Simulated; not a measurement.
**ZnSe wire along [110], 16 atoms a period, H-terminated: bands by functional**

What gap, if any, does the ZnSe wire along [110], 16 atoms a period, H-terminated have, and how does it change with the functional?

Method: DFT PBE, plane waves, PAW; relaxation of a wire's period; PAW set soft_1, in the first sound run; inputs show where later runs differ.

## (1) The structure

The cell holds 28 atoms: 8 Se, 12 H and 8 Zn. Cell: a = 18.658 Å, b = 17.498 Å, c = 4.059 Å, α = 90.0°, β = 90.0°, γ = 90.0°. Vacuum lies along a and b. The structure's axis is c.

## (2) Relaxing the period

Band widths follow the bond lengths, so the wire is relaxed first. The atoms and the third cell vector are free; the box across stays fixed as vacuum. A Fermi-Dirac smearing is set since the result may be a metal. The pressure printed is a third of the stress's trace over the whole box, vacuum included; only the stress along the axis is relaxed.

input.yaml

```yaml
crystal:
  lattice:
    - [18.658, 0.0, 0.0]
    - [0.0, 17.498, 0.0]
    - [0.0, 0.0, 4.058792924]
  atoms:
    - { symbol: Se, position: [0.384321279, 0.384013091, 0.0] }
    - { symbol: H, position: [0.412340711, 0.194307921, 0.0] }
    - { symbol: Zn, position: [0.461231987, 0.268034324, 0.0] }
    - { symbol: Zn, position: [0.461231987, 0.499991857, 0.0] }
    - { symbol: Se, position: [0.691964113, 0.384013091, 0.0] }
    - { symbol: H, position: [0.740236512, 0.311219933, 0.0] }
    - { symbol: Zn, position: [0.768874822, 0.499991857, 0.0] }
    - { symbol: H, position: [0.182227463, 0.499991857, 0.186178948] }
    - { symbol: H, position: [0.817766097, 0.499991857, 0.317844399] }
    - { symbol: Se, position: [0.230499862, 0.499991857, 0.5] }
    - { symbol: H, position: [0.258519294, 0.310286688, 0.5] }
    - { symbol: H, position: [0.258519294, 0.689697027, 0.5] }
    - { symbol: Zn, position: [0.30741057, 0.384013091, 0.5] }
    - { symbol: Zn, position: [0.30741057, 0.615970624, 0.5] }
    - { symbol: Se, position: [0.538142696, 0.268034324, 0.5] }
    - { symbol: Se, position: [0.538142696, 0.731949391, 0.5] }
    - { symbol: Se, position: [0.538142696, 0.499991857, 0.5] }
    - { symbol: H, position: [0.586415095, 0.195241167, 0.5] }
    - { symbol: H, position: [0.586415095, 0.804742548, 0.5] }
    - { symbol: Zn, position: [0.615053404, 0.384013091, 0.5] }
    - { symbol: Zn, position: [0.615053404, 0.615970624, 0.5] }
    - { symbol: H, position: [0.817766097, 0.499991857, 0.682155601] }
    - { symbol: H, position: [0.182227463, 0.499991857, 0.813821052] }
    - { symbol: Se, position: [0.384321279, 0.615970624, 0.0] }
    - { symbol: H, position: [0.412340711, 0.805675794, 0.0] }
    - { symbol: Zn, position: [0.461231987, 0.731949391, 0.0] }
    - { symbol: Se, position: [0.691964113, 0.615970624, 0.0] }
    - { symbol: H, position: [0.740236512, 0.688763782, 0.0] }
kpoints:
  mp_grid: { grid: [1, 1, 20] }
scf:
  occupations: { method: fermi_dirac, width: 0.05 }
hamiltonian:
  xc: pbe
  pseudopotentials: { kind: paw, paw: { folder: soft_1 } }
relax:
  cell: { fix: [a, b, alpha, beta, gamma] }
  max_steps: 45
  f_tol: 0.03
```

On the command line:

```bash
$ dft run input.yaml --threads 4 --pin off --max-ram 16384MiB --backend cpu --events-out ev --progress --plain --runs-dir out
```

Numbers of over 12 decimals in the logs are rounded to 6 here.

Log:

```text
Engine: dft, aarch64-unknown-linux-gnu
Pseudopotentials: kind: paw
Pseudopotential: Se, paw, valence charge 16, recommended cutoff 420 eV (normal), soft_1/Se.paw
Pseudopotential: H, paw, valence charge 1, recommended cutoff 420 eV (normal), soft_1/H.paw
Pseudopotential: Zn, paw, valence charge 12, recommended cutoff 420 eV (normal), soft_1/Zn.paw
Functional definition: PBE
  parameter kappa = 0.804
  parameter beta = 0.066725
  exchange = pbe_x(kappa = kappa, mu = beta*pi^2/3)
  correlation = pbe_c(beta = beta)
Crystal: 28 atoms, lattice volume = 1325.105 Å³
Basis set: ecut = 420 eV, 25849 PW (Γ), exchange–correlation on 250×240×60 points (8 copies of the dense FFT grid, shifted against one another)
Bands: 146, of which v1, the nominal top of the filled ones, is band 118 counted from 1 (117 counted from 0)
Symmetry: 4 space group operations
Space group: Pmm2 (ITA 25), of the structure as read, at distance tolerance 1.1e-4 Å
k-points: 11 of 20
Non-local potential: Se, projectors of the file, l = 0: 2, l = 1: 2, l = 2: 3, l = 3: 1
Non-local potential: H, projectors of the file, l = 0: 2, l = 1: 1
Non-local potential: Zn, projectors of the file, l = 0: 2, l = 1: 2, l = 2: 3, l = 3: 1
PAW form: soft (Blöchl's): semilocal exchange-correlation on the pseudo side does not see the compensation charge
PAW one-centre angular grid: Se, 590 points (default); XC on 64 Gauss nodes
PAW one-centre angular grid: H, 110 points (default); XC on 64 Gauss nodes
PAW one-centre angular grid: Zn, 590 points (default); XC on 64 Gauss nodes
Initial density: superposition of atomic densities (neutral atoms: chi_scale 0, normalization atom)
Initial wavefunctions: pseudopotential atomic-orbital guess
Functional: x = pbe(κ = 0.804, μ = 0.219515), c = pbe(β = 0.066725)
SCF iter   1: F=—  HF=-70502.215129 eV  |F-HF|=—  |Δ(HF+E_count)|=         —  Δρ=3.32e-2  dr2=2.34e1  ethr=3.10e-3  ⟨swp⟩=7.2  Hψ=7271  notcnv=0  defer=128
preconditioner: auto → Resta (q_TF=auto, 2.046 Å⁻¹)  ε∞=2.6  [insulator: Δε(μ)=0.168 eV  Ē_g=9.957 eV  σ=0.050 eV  W_gap=0.68  n_scr=196 (ndim 8)  ℏωp=12.7 eV  f_vac=0.604  D(μ)=0.74/eV (n_scr^D=0)  ε∞_Penn≈2.6  vacuum switching on, ρ_ref=7.2e-3 e/Å³]
SCF iter   2: F=—  HF=-70496.826984 eV  |F-HF|=—  |Δ(HF+E_count)|=    5.39e0  Δρ=1.58e-2  dr2=8.88e0  ethr=3.10e-3  ⟨swp⟩=3.9  Hψ=2805  notcnv=0  defer=225
preconditioner: auto → LDOS  [insulator: Δε(μ)=0.150 eV  Ē_g=10.487 eV  σ=0.050 eV  W_gap=0.62  n_scr=196 (ndim 8)  ℏωp=12.7 eV  f_vac=0.610  D(μ)=2.26/eV (n_scr^D=8)  ε∞_Penn≈2.5  β→1.0]
SCF iter   3: F=—  HF=-70495.808253 eV  |F-HF|=—  |Δ(HF+E_count)|=    1.02e0  Δρ=7.93e-3  dr2=1.26e0  ethr=3.10e-3  ⟨swp⟩=3.3  Hψ=2770  notcnv=0  defer=224
SCF iter   4: F=—  HF=-70495.574242 eV  |F-HF|=—  |Δ(HF+E_count)|=   2.34e-1  Δρ=6.80e-3  dr2=4.00e-1  ethr=5.36e-4  ⟨swp⟩=4.4  Hψ=2922  notcnv=0  defer=179
SCF iter   5: F=—  HF=-70495.453278 eV  |F-HF|=—  |Δ(HF+E_count)|=   1.21e-1  Δρ=1.24e-3  dr2=3.54e-2  ethr=1.69e-4  ⟨swp⟩=3.0  Hψ=2630  notcnv=0  defer=188
SCF iter   6: F=—  HF=-70495.451485 eV  |F-HF|=—  |Δ(HF+E_count)|=   1.79e-3  Δρ=6.75e-4  dr2=5.03e-3  ethr=1.50e-5  ⟨swp⟩=2.3  Hψ=2325  notcnv=0  defer=190
SCF iter   7: F=—  HF=-70495.451318 eV  |F-HF|=—  |Δ(HF+E_count)|=   1.67e-4  Δρ=3.53e-4  dr2=1.34e-3  ethr=2.13e-6  ⟨swp⟩=2.0  Hψ=2195  notcnv=0  defer=190
SCF iter   8: F=—  HF=-70495.451179 eV  |F-HF|=—  |Δ(HF+E_count)|=   1.39e-4  Δρ=1.19e-4  dr2=1.96e-4  ethr=5.68e-7  ⟨swp⟩=2.5  Hψ=2533  notcnv=0  defer=177
SCF iter   9: F=—  HF=-70495.451210 eV  |F-HF|=—  |Δ(HF+E_count)|=   3.13e-5  Δρ=5.47e-5  dr2=4.91e-5  ethr=8.29e-8  ⟨swp⟩=2.0  Hψ=2210  notcnv=0  defer=177
SCF iter  10: F=—  HF=-70495.451214 eV  |F-HF|=—  |Δ(HF+E_count)|=   3.77e-6  Δρ=2.75e-5  dr2=9.39e-6  ethr=2.08e-8  ⟨swp⟩=2.0  Hψ=2293  notcnv=0  defer=177
SCF iter  11: F=—  HF=-70495.451219 eV  |F-HF|=—  |Δ(HF+E_count)|=   4.86e-6  Δρ=1.65e-5  dr2=2.63e-6  ethr=3.98e-9  ⟨swp⟩=2.0  Hψ=2266  notcnv=0  defer=177
SCF iter  12: F=—  HF=-70495.451220 eV  |F-HF|=—  |Δ(HF+E_count)|=   1.24e-6  Δρ=5.01e-6  dr2=2.05e-7  ethr=1.12e-9  ⟨swp⟩=2.0  Hψ=2154  notcnv=0  defer=177
SCF iter  13: F=-70495.451221 eV  HF=-70495.451221 eV  |F-HF|=1.13e-7  |Δ(HF+E_count)|=   5.81e-7  Δρ=2.46e-6  dr2=4.56e-8  ethr=4.24e-11  ⟨swp⟩=4.3  Hψ=4949  notcnv=0
SCF 1 converged in 13 iterations: F = -70495.451221 eV  dr2 = 4.56e-8
  greatest PAW one-centre occupation: 1.000 electrons in one spin orbital (limit 2), on the Se atom at site 9 (counted from 0), in its partial waves of l = 2
relax step   1: F+E_penalty+E_count = -70495.45122078 eV  Δ(F+E_penalty+E_count) = +0.000e0 eV  max|allowed force component| = 1.393e0 eV/Å  Δτ_max = 0.0000 Å  P = +0.294 GPa  Ω = 1325.105 Å³  fix = [a, b, alpha, beta, gamma]  reactions: a +0.087, b -0.411 GPa  (13 SCF iters, dr2 threshold 1.00e-7 eV, accepted)
Crystal: 28 atoms, lattice volume = 1335.842 Å³
Basis set: ecut = 420 eV, 26025 PW (Γ), exchange–correlation on 250×240×60 points (8 copies of the dense FFT grid, shifted against one another)
Initial density: handed on by an earlier stage of this run
Initial wavefunctions: those handed on with the density
iter 1 solved again at ethr=3.13e-4 eV; its pass at ethr=3.10e-3 eV (dr2=7.39e-1 eV) is discarded
SCF iter   1: F=—  HF=-70497.029293 eV  |F-HF|=—  |Δ(HF+E_count)|=         —  Δρ=6.77e-3  dr2=7.37e-1  ethr=3.13e-4  ⟨swp⟩=5.8  Hψ=8189  notcnv=0
preconditioner: auto → Resta (q_TF=auto, 2.044 Å⁻¹)  ε∞=2.6  [insulator: Δε(μ)=0.347 eV  Ē_g=10.093 eV  σ=0.050 eV  W_gap=0.94  n_scr=200 (ndim 8)  ℏωp=12.7 eV  f_vac=0.625  D(μ)=0.38/eV (n_scr^D=0)  ε∞_Penn≈2.6  vacuum switching on, ρ_ref=7.4e-3 e/Å³]
SCF iter   2: F=—  HF=-70496.892935 eV  |F-HF|=—  |Δ(HF+E_count)|=   1.36e-1  Δρ=3.90e-3  dr2=3.35e-1  ethr=3.12e-4  ⟨swp⟩=4.5  Hψ=2935  notcnv=0  defer=35
preconditioner: auto → LDOS  [insulator: Δε(μ)=0.173 eV  Ē_g=10.170 eV  σ=0.050 eV  W_gap=0.70  n_scr=200 (ndim 8)  ℏωp=12.7 eV  f_vac=0.625  D(μ)=1.16/eV (n_scr^D=4)  ε∞_Penn≈2.6  β→1.0]
SCF iter   3: F=—  HF=-70496.864962 eV  |F-HF|=—  |Δ(HF+E_count)|=   2.80e-2  Δρ=1.49e-3  dr2=5.87e-2  ethr=1.42e-4  ⟨swp⟩=3.0  Hψ=2580  notcnv=0  defer=208
SCF iter   4: F=—  HF=-70496.856254 eV  |F-HF|=—  |Δ(HF+E_count)|=   8.71e-3  Δρ=7.27e-4  dr2=1.06e-2  ethr=2.49e-5  ⟨swp⟩=2.2  Hψ=2232  notcnv=0  defer=210
SCF iter   5: F=—  HF=-70496.854048 eV  |F-HF|=—  |Δ(HF+E_count)|=   2.21e-3  Δρ=1.89e-4  dr2=8.42e-4  ethr=4.48e-6  ⟨swp⟩=2.0  Hψ=2471  notcnv=0  defer=203
[...]
Initial wavefunctions: pseudopotential atomic-orbital guess (no wavefunctions were taken with the density)
iter 1 solved again at ethr=1.89e-7 eV; its pass at ethr=3.10e-3 eV (dr2=4.46e-4 eV) is discarded
SCF iter   1: F=—  HF=-70497.604312 eV  |F-HF|=—  |Δ(HF+E_count)|=         —  Δρ=3.35e-4  dr2=5.10e-5  ethr=1.89e-7  ⟨swp⟩=6.6  Hψ=13096  notcnv=0  defer=1
preconditioner: auto → LDOS  [metal: Δε(μ)=0.008 eV  Ē_g=10.088 eV  σ=0.050 eV  W_gap=0.04  n_scr=200 (ndim 8)  ℏωp=12.6 eV  f_vac=0.626  D(μ)=2.01/eV (n_scr^D=8)  β→1.0]
SCF iter   2: F=—  HF=-70497.673459 eV  |F-HF|=—  |Δ(HF+E_count)|=   6.91e-2  Δρ=5.41e-5  dr2=6.04e-5  ethr=2.16e-8  ⟨swp⟩=4.4  Hψ=3527  notcnv=0  defer=60
SCF iter   3: F=—  HF=-70497.673263 eV  |F-HF|=—  |Δ(HF+E_count)|=   1.96e-4  Δρ=6.51e-5  dr2=7.27e-5  ethr=2.16e-8  ⟨swp⟩=2.3  Hψ=2521  notcnv=0  defer=68
SCF iter   4: F=—  HF=-70497.673422 eV  |F-HF|=—  |Δ(HF+E_count)|=   1.60e-4  Δρ=2.26e-5  dr2=7.23e-6  ethr=2.16e-8  ⟨swp⟩=2.0  Hψ=2170  notcnv=0  defer=68
SCF iter   5: F=—  HF=-70497.673384 eV  |F-HF|=—  |Δ(HF+E_count)|=   3.86e-5  Δρ=5.50e-6  dr2=1.91e-6  ethr=3.06e-9  ⟨swp⟩=2.0  Hψ=2202  notcnv=0  defer=69
SCF iter   6: F=—  HF=-70497.673386 eV  |F-HF|=—  |Δ(HF+E_count)|=   2.03e-6  Δρ=1.43e-6  dr2=2.85e-8  ethr=8.11e-10  ⟨swp⟩=2.0  Hψ=1999  notcnv=0  defer=69
SCF iter   7: F=—  HF=-70497.673386 eV  |F-HF|=—  |Δ(HF+E_count)|=   3.21e-7  Δρ=6.52e-7  dr2=6.05e-9  ethr=1.21e-11  ⟨swp⟩=2.0  Hψ=2210  notcnv=0  defer=69
SCF iter   8: F=—  HF=-70497.673386 eV  |F-HF|=—  |Δ(HF+E_count)|=   9.58e-8  Δρ=2.94e-7  dr2=9.20e-10  ethr=2.56e-12  ⟨swp⟩=2.0  Hψ=2163  notcnv=0  defer=69
SCF iter   9: F=-70497.673386 eV  HF=-70497.673386 eV  |F-HF|=9.26e-8  |Δ(HF+E_count)|=   2.61e-7  Δρ=1.35e-7  dr2=1.97e-10  ethr=1.00e-12  ⟨swp⟩=5.0  Hψ=5454  notcnv=0
SCF 12 converged in 9 iterations: F = -70497.673386 eV  dr2 = 1.97e-10
relax step  12: F+E_penalty+E_count = -70497.67338640 eV  Δ(F+E_penalty+E_count) = -7.198e-3 eV  max|allowed force component| = 1.360e-2 eV/Å  Δτ_max = 0.0000 Å  P = +0.003 GPa  Ω = 1362.071 Å³  fix = [a, b, alpha, beta, gamma]  reactions: a -0.024, b +0.016 GPa  stress off target by 1.79e-2 GPa on what of the cell is left free  SCF on the basis re-selected at this cell (its energy is not comparable with the rows above)  (9 SCF iters)
basis re-selected at this cell: Δ(F+E_penalty+E_count) = -7.198e-3 eV, ΔP = +0.002 GPa vs the last step (what re-selecting the basis moved, of the pressure what is left beyond the Pulay correction that the steps carried, after the strain that the cell walked since its last selection, with what the two solves' SCF thresholds leave and, on support functions, any second-order correction that the steps lacked; it is no m [...]
SCF converged after 9 iterations
Free energy (F): -70497.673386 eV
Harris-Foulkes:  -70497.673386 eV  (|F-HF|=9.26e-8)
Internal energy: -70497.659324 eV  (E = F + TS)
E sigma→0 (E₀):  -70497.666355 eV
Entropy (-TS):   -0.014063 eV (-0.502 meV/atom)
Fermi energy:    -1.368546 eV
--- Per-component energies (eV) ---
  E_band       = -5117.534263
  E_kinetic    = 2207.682064
  E_local      = -146470.244947  (includes V_loc(G=0)·N_el)
  E_nonlocal   = 3728.252810
  E_hartree    = 70769.303037
  E_xc         = -1403.979702
  E_vxc        = -1253.387516  (∫ρ·V_xc dr)
  E_paw        = -32226.004260  (= ΣΔE_a)
  E_vpaw       = -4868.426878  (= ΣTr[D̂ρ^β])
  E_aug_tail   = -0.016129  (compensation charges beyond the density's cutoff)
  E_ewald      = 32897.347802
  E_smearing   = -0.014063  (= −TS)
  E_closure    = -0.000000  (closes the sum)
  Σ components = -70497.673386   (vs F -70497.673386, Δ=0.00e0)
--- Forces (eV/Å), atoms counted from 1 ---
  atom   1  Se     0.01130099    -0.00633970    -0.00000000
  atom   2  H     -0.00010742    -0.00090373     0.00000000
  atom   3  Zn    -0.00582608     0.00567007     0.00000000
  atom   4  Zn    -0.00512061     0.00000000     0.00000000
  atom   5  Se    -0.00651355    -0.00685503     0.00000000
  atom   6  H      0.00361064     0.00773999    -0.00000000
  atom   7  Zn    -0.00948135    -0.00000000     0.00000000
  atom   8  H      0.00093124     0.00000000     0.00961319
  atom   9  H      0.00592974     0.00000000     0.01359730
  atom  10  Se    -0.00520067     0.00000000     0.00000000
  atom  11  H      0.00249136    -0.00394562    -0.00000000
  atom  12  H      0.00249136     0.00394562    -0.00000000
  atom  13  Zn    -0.00669168     0.00746152     0.00000000
  atom  14  Zn    -0.00669168    -0.00746152     0.00000000
  atom  15  Se     0.00008692    -0.00087156     0.00000000
  atom  16  Se     0.00008692     0.00087156    -0.00000000
  atom  17  Se     0.01248355    -0.00000000    -0.00000000
  atom  18  H      0.00127723     0.00212290    -0.00000000
  atom  19  H      0.00127723    -0.00212290    -0.00000000
  atom  20  Zn    -0.00282980    -0.00485866     0.00000000
  atom  21  Zn    -0.00282980     0.00485866     0.00000000
  atom  22  H      0.00592974    -0.00000000    -0.01359730
  atom  23  H      0.00093124    -0.00000000    -0.00961319
  atom  24  Se     0.01130099     0.00633970    -0.00000000
  atom  25  H     -0.00010742     0.00090373    -0.00000000
  atom  26  Zn    -0.00582608    -0.00567007     0.00000000
  atom  27  Se    -0.00651355     0.00685503     0.00000000
  atom  28  H      0.00361064    -0.00773999    -0.00000000
  max |Σ_I F_I| component: 1.16e-7 eV/Å
--- Stress (GPa, compression-positive) ---
       -0.024379       0.000000       0.000000
        0.000000       0.016030       0.000000
        0.000000       0.000000       0.017896
  P = ⅓ Tr σ = 0.0032 GPa (0.032 kbar)
--- Relaxed structure (11 steps of the walk, 10 accepted, 1 SCFs on fresh bases) ---
  F+E_penalty+E_count = -70497.67338640 eV   max|allowed force component| = 1.360e-2 eV/Å   (the final SCF, on the basis selected at the relaxed cell)
  cell:  # Å, volume = 1362.0705 Å³
    - [18.658, 0, 0]
    - [0, 17.498, 0]
    - [0, 0, 4.172017]
  atoms:
    - { symbol: Se, position: [0.382973, 0.382918, 3.756855170241077e-19] }
    - { symbol: H, position: [0.418900, 0.173152, -1.6423071062164693e-18] }
    - { symbol: Zn, position: [0.440862, 0.257834, 5.229600350319634e-18] }
    - { symbol: Zn, position: [0.454125, 0.500000, 1.8450825011057434e-18] }
    - { symbol: Se, position: [0.689879, 0.396060, 5.636835108868098e-19] }
    - { symbol: H, position: [0.727443, 0.321471, 3.296184310208763e-18] }
    - { symbol: Zn, position: [0.799083, 0.500000, -7.677000816369565e-18] }
    - { symbol: H, position: [0.209998, 0.500000, 0.117842] }
    - { symbol: H, position: [0.834141, 0.500000, 0.387729] }
    - { symbol: Se, position: [0.242778, 0.500000, 0.5] }
    - { symbol: H, position: [0.253851, 0.295442, 0.5] }
    - { symbol: H, position: [0.253851, 0.704558, 0.5] }
    - { symbol: Zn, position: [0.303012, 0.366609, 0.5] }
    - { symbol: Zn, position: [0.303012, 0.633391, 0.5] }
    - { symbol: Se, position: [0.529790, 0.277170, 0.5] }
    - { symbol: Se, position: [0.529790, 0.722830, 0.5] }
    - { symbol: Se, position: [0.535500, 0.500000, 0.5] }
    - { symbol: H, position: [0.578626, 0.210439, 0.5] }
    - { symbol: H, position: [0.578626, 0.789561, 0.5] }
    - { symbol: Zn, position: [0.609787, 0.385777, 0.5] }
    - { symbol: Zn, position: [0.609787, 0.614223, 0.5] }
    - { symbol: H, position: [0.834141, 0.500000, 0.612271] }
    - { symbol: H, position: [0.209998, 0.500000, 0.882158] }
    - { symbol: Se, position: [0.382973, 0.617082, 3.75685517024103e-19] }
    - { symbol: H, position: [0.418900, 0.826848, -1.6423071062164699e-18] }
    - { symbol: Zn, position: [0.440862, 0.742166, 5.22960035031963e-18] }
    - { symbol: Se, position: [0.689879, 0.603940, 5.63683510886809e-19] }
    - { symbol: H, position: [0.727443, 0.678529, 3.2961843102087534e-18] }
```

Wall time 15 min (4 threads of Arm Neoverse V2, shared host); peak memory 4.2 GiB; 59 min of CPU time.

Step by step:

| step | energy less that of the first step (eV) | largest force component (eV/Å) | pressure (GPa) | volume (Å³) |
| --- | --- | --- | --- | --- |
| 1 | 0.0000 | 1.3931 | 0.29 | 1325.11 |
| 2 | -1.4029 | 0.8620 | 0.25 | 1335.84 |
| 3 | -1.9032 | 0.3705 | 0.22 | 1344.12 |
| 4 | -2.1041 | 0.3402 | 0.04 | 1349.21 |
| 5 | -2.1632 | 0.1874 | 0.01 | 1349.24 |
| 6 | -2.1399 | 0.9959 | 0.04 | 1350.49 |
| 7 | -2.1904 | 0.1470 | -0.05 | 1365.75 |
| 8 | -2.2055 | 0.0800 | 0.02 | 1354.95 |
| 9 | -2.2117 | 0.0959 | -0.02 | 1359.97 |
| 10 | -2.2143 | 0.0362 | 0.00 | 1361.03 |
| 11 | -2.2150 | 0.0126 | 0.00 | 1362.07 |
| 12* | -2.2222 | 0.0136 | 0.00 | 1362.07 |

Relaxation steps marked * repeat the geometry before them on a plane-wave basis chosen anew for their cell, so energy and pressure can jump there. Relaxation step 6 was tried and not accepted.

The run keeps the 4 symmetry operations that it works with, so distortions that break them were not tested.

| cell as run | before | after | change |
| --- | --- | --- | --- |
| c (Å) | 4.059 | 4.172 | +2.8 % |

The atoms that moved most (Å, along periodic axes as changes of fractional coordinates times the final cell, across vacuum about the mean position):

| atom | dx | dy | dz | length |
| --- | --- | --- | --- | --- |
| H8 | 0.518 | 0.000 | -0.285 | 0.591 |
| H23 | 0.518 | 0.000 | 0.285 | 0.591 |
| Zn7 | 0.564 | 0.000 | 0.000 | 0.564 |
| H22 | 0.306 | 0.000 | -0.292 | 0.422 |
| H9 | 0.306 | 0.000 | 0.292 | 0.422 |
| Zn3 | -0.380 | -0.179 | 0.000 | 0.420 |
| Zn26 | -0.380 | 0.179 | 0.000 | 0.420 |
| H2 | 0.122 | -0.370 | 0.000 | 0.390 |

This step gave:

| Item | Value |
| --- | --- |
| energy at zero smearing | -70497.6664 eV |
| cell length along the wire | 4.172 Å |

The cell's length comes to 4.172 Å with spin left out.

(Continued in part 2 of 2.)

[Logs are printed without paths, hosts, clocks, repeated set-up lines and the standing remarks that a program may print on its own settings, such as how far it seeks lower states.]

[Hosts, paths, dates, database ids (printed as entryN), source tags and the programs' standing remarks are cut or masked in the printed files.]
